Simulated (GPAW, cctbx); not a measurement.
# How far are the atoms of Mg4AlTlCd2 from free atoms?

Question: by how much does bonding change the X-ray structure factors of Mg4AlTlCd2, and what does a routine refinement make of it?

The start was made by putting kin elements into a known structure type; the compound need not exist, or be stable, in this form. All numbers below are calculated.

## 1. Relax the structure

The density hangs on the geometry, so cell and atoms are relaxed first, with the symmetry held. The cutoff is set higher than for the density because stress converges slowly with plane waves.

Settings: GPAW 26.7.0, PBE, 570 eV, 4×4×4 k-points, Fermi–Dirac width 0.1 eV, BFGS to 0.03 eV/Å.

```text
cell
1.0
    -5.141000000    0.000000000    0.000000000
     0.000000000   -6.366000000    0.000000000
     0.000000000    3.183000000    5.556000000
Tl Cd Al Mg
1 2 1 4
Direct
0.000000000 0.834900000 0.669800000
0.000000000 0.836800000 0.176400000
0.000000000 0.339600000 0.176400000
0.500000000 0.665500000 0.331000000
0.500000000 0.167800000 0.335600000
0.500000000 0.663900000 0.838800000
0.500000000 0.174900000 0.838800000
0.000000000 0.332600000 0.665200000
```

```console
$ OMP_NUM_THREADS=1 mpirun -n 4 gpaw python run.py > gpaw.log
```

```text
BFGS:    0      -14.595458        0.131834
BFGS:    1      -14.596877        0.120938
BFGS:    2      -14.606715        0.054793
BFGS:    3      -14.606895        0.054185
BFGS:    4      -14.608085        0.037402
BFGS:    5      -14.608355        0.025935
cell  5.1398 6.3387 6.3732  119.82 90.00 90.00
volume 180.141 A^3, largest force 0.026 eV/A, largest stress 0.17 GPa
```

After 5 steps the volume has changed by -0.9 % and the energy by -0.013 eV; the largest stress left is 0.17 GPa. It took 2.2 min on 4 cores of Intel(R) Xeon(R) Platinum 8559C (Emerald Rapids) (shared host), peak memory 1.3 GiB.

Relaxed structure: Amm2 (no. 38), a = 5.1398 Å, b = 6.3387 Å, c = 11.0586 Å, α = 90.00°, β = 90.00°, γ = 90.00°.

```csv
atom,mult.,x,y,z
Tl1,2,0,1/2,0.3366
Cd1,4,0,0.2536,0.0865
Al1,2,1/2,1/2,0.1631
Mg1,2,1/2,0,0.1671
Mg2,4,1/2,0.7521,0.4205
Mg3,2,0,0,0.3352
```

## 2. Density and charge transfer

X-rays see the whole electron density, so the PAW density is rebuilt with its core regions. Subtracting spherical free atoms from the same code cancels the cores and leaves the deformation density Δρ, the part due to bonding.

Settings: PBE, 450 eV, 5×4×4 k-points (along the axes of the calculation cell), Fermi–Dirac width 0.1 eV; primitive cell of 8 atoms.

```console
$ OMP_NUM_THREADS=1 mpirun -n 4 gpaw python run.py > gpaw.log
```

```text
|iter:   1|       0s |  -14.799632 | +0.27 |       |
|iter:   2|       1s |  -14.712048 | -1.25 | -1.41 |
|iter:   3|       3s |  -14.330344 | -1.38 | -1.45 |
...
|iter:  10|      12s |  -14.330924c| -6.52 | -4.69c|
|iter:  11|      13s |  -14.330924c| -7.16 | -5.41c|
|iter:  12|      14s |  -14.330924c| -7.58c| -5.79c|
```

```text
grid (54, 64, 64)  electrons 238.000  moved by bonding 1.204 e
deformation density beyond 0.5 A of the nuclei: max 0.035, min -0.059 e/A^3
atom        x       y       z   Voronoi charge  moment
Tl1    0.0000  0.1634  0.3268     -0.100       0.00
Cd2    0.0000  0.6599  0.8271      0.041       0.00
Cd3    0.0000  0.1672  0.8271      0.042       0.00
Al4    0.5000  0.3369  0.6738     -0.129       0.00
Mg5    0.5000  0.8329  0.6658      0.034       0.00
Mg6    0.5000  0.8274  0.1590      0.039       0.00
Mg7    0.5000  0.3316  0.1590      0.039       0.00
Mg8    0.0000  0.6648  0.3295      0.035       0.00
mean inner potential of superposed free atoms 14.926 V
total magnetic moment 0.000 muB
```

Deformation density in a plane through the shortest contact of the Al atom at the origin, in 0.01 e/Å³ (clipped at ±99); x from -1.6 to 4.7 Å, y from 2.4 down to -2.4 Å:

```text
  .   0  -2   0   1  -1  -2   .   .  -2   0   2   1  -1   0   .
 -3  -3  -1   1   2   0  -2  -3  -3  -1   2   3   3   0  -2  -3
 -2  -1   1   2   3   2   0  -1  -1   0   2   3   3   1  -1  -2
  0   1   2   2   2   2   1   1   0   1   1   1   1   1   0   0
  1   1   0  -1  -1  -1   1   1   1  -1  -2  -2  -2  -2   0   1
  1   1  -2  -2   .  -2  -1   1   0  -2  -2   .   0  -3  -1   1
  1   1  -2   .   .  -2  -1   2   1  -3   0   .   .  -3  -1   1
  2   2  -1  -2   .  -2   1   2   1  -2  -1   .   0  -3   0   2
  2   2   1  -2  -2   0   2   3   2   0  -2  -3  -3  -1   1   2
  2   2   1   1   0   1   2   2   1   1   0  -1  -1   0   1   1
 -1   0   1   1   1   1   0   0  -1   0   1   1   1   0  -1  -1
 -3  -3  -1   0   0  -1  -2  -3  -3  -2   0   1   1  -1  -3  -3
  0  -1  -3   0   0  -2  -3   .   .  -2  -1   0   0  -3   0   .
```

Atoms in or within 0.15 Å of the plane: Al (0.0, 0.0), Mg (3.1, 0.0) Å. Dots mark points within about 0.45 Å of a nucleus; large values next to them are atomic features.

Al gains most (-0.13 e) and Cd loses most (+0.04 e), in averages over each element's sites, which isn't the order of electronegativity: valence and coordination count too, and Voronoi cells cut space at the midplane whatever the atoms' sizes. Along the shortest contact from the Al atom at the map's origin, Al–Mg at 3.11 Å, Δρ is +0.01 e/Å³ at the midpoint: little piles up between the atoms, as is usual in a metallic crystal, which this run finds. At the midpoints of other shortest contacts it is +0.01 (Cd–Cd, 3.12 Å), +0.02 (Cd–Al, 3.12 Å), +0.01 (Mg–Mg, 3.14 Å) and +0.01 (Cd–Mg, 3.16 Å) e/Å³. Point values carry grid noise of about 0.01 e/Å³. The run needed 12 iterations, 24 s.

## 3. Structure factors

The Fourier components of Δρ, added to those of the free atoms, give the static X-ray structure factors; the Mott–Bethe relation turns them into the Fourier components V of the potential that fast electrons feel.

```text
static structure factors of the conventional cell: F in electrons, V (Mott-Bethe) in volts
   h  k  l      d  |F| table  |F| free   |F| DFT   change   |V| free  |V| DFT  change %
   0  0  2  5.5293     8.331     8.502     8.352   -0.150     0.553    0.606      9.5
   0  1  1  5.4994   133.386   133.212   133.363    0.152     1.849    1.786     -3.4
   1  0  0  5.1398   268.984   268.883   268.631   -0.252     3.736    3.821      2.3
   1  0  2  3.7646     0.727     0.788     0.481   -0.307     0.261    0.305     16.9
   1  1  1  3.7551   129.230   129.130   129.191    0.062     1.623    1.611     -0.8
   0  1  3  3.1865   125.139   125.052   125.062    0.010     1.463    1.461     -0.1
   0  2  0  3.1694     1.288     1.262     1.059   -0.203     0.322    0.348      8.0
   0  0  4  2.7647   293.285   293.121   292.874   -0.247     5.121    5.154      0.6
   0  2  2  2.7497   287.288   287.113   286.873   -0.240     4.907    4.939      0.6
   1  1  3  2.7083   123.099   123.085   123.231    0.147     1.567    1.553     -0.9
   1  2  0  2.6977     2.024     1.977     2.009    0.032     0.541    0.538     -0.6
   2  0  0  2.5699   384.573   384.317   383.143   -1.174     7.703    7.802      1.3
   1  0  4  2.4348   345.995   345.687   344.552   -1.135     6.484    6.572      1.4
   1  2  2  2.4245   349.701   349.389   348.203   -1.186     6.580    6.670      1.4
```

The largest X-ray change is -1.19 e on 122, 0.3 % of |F|. For electrons V goes as (Z − F)/g², and among components above 0.1 V the largest relative change is this: |V| of 102 moves by +16.9 % (0.26 to 0.30 V) against -39.0 % in |F|. The last three rows still change by up to 1.19 e; the table stops while the angles are still low. The tabulated Hartree–Fock atoms differ from the free DFT atoms by up to 0.31 e, so the choice of reference atom matters too.

## 4. What a spherical-atom refinement makes of it

Routine crystallography fits spherical atoms. To see the bias, intensities are simulated from tabulated atoms plus the DFT change ΔF, so that bonding alone can misfit (11792 reflections of the full sphere, merged to the counts below, to 0.4 Å, 0.5 % proportional noise plus counting noise, assumed isotropic U as listed, Δρ smeared by the mean U) and refined with cctbx over different ranges.

```
                    range  data      R1  GooF  U Tl1 (true 0.0029)  U Cd1 (true 0.0036)  U Al1 (true 0.0056)  U Mg1 (true 0.0057)  largest shift (Å)  Δρ max, min (e/Å³)
                 all data  3262  0.0059  0.93               0.0029               0.0036               0.0056               0.0057             0.0006         0.47, -0.62
 low resolution, d > 0.84   390  0.0038  0.96               0.0029               0.0035               0.0057               0.0057             0.0013         0.13, -0.15
     high order, d < 0.75  2718  0.0067  0.93               0.0029               0.0036               0.0056               0.0057             0.0010         0.49, -0.43
occupancies free, d > 0.7   654  0.0040  0.94               0.0029               0.0036               0.0056               0.0058             0.0033         0.18, -0.20
```

With all data GooF is 0.93, so at this noise the bonding hardly shows; the top residual peak lies 1.65 Å from Mg and 1.65 Å from Mg, between them. No U is off by more than 3 s.u. at low resolution. With Tl1 held at 1 and the scale free, the other occupancies refine to Cd1 1.000(0.001), Al1 1.000(0.005), Mg1 1.000(0.006) and Mg2 1.000(0.004), within three s.u. of full.

## 5. Answer

Bonding moves 1.20 e in the primitive cell of Mg4AlTlCd2 and changes the structure factors of the conventional cell in the table above by at most 1.19 e (122, 0.3 %), and among reflections above 2 % of the strongest by up to 1.8 % (002). The shortest bond, Al–Mg, has Δρ = +0.01 e/Å³ at its midpoint, with no localised bond charge. With all data GooF is 0.93, so at this noise the bonding hardly shows. Limits: static density, frozen cores, no spin–orbit coupling.

[Outputs are excerpts: Python notices, other lines and further rows are left out; steps that failed or that the build refused (PBEsol, TPSS) are not shown.]

[Logs are printed without paths, hosts, clocks, repeated set-up lines and the standing remarks that a program may print on its own settings, such as how far it seeks lower states.]
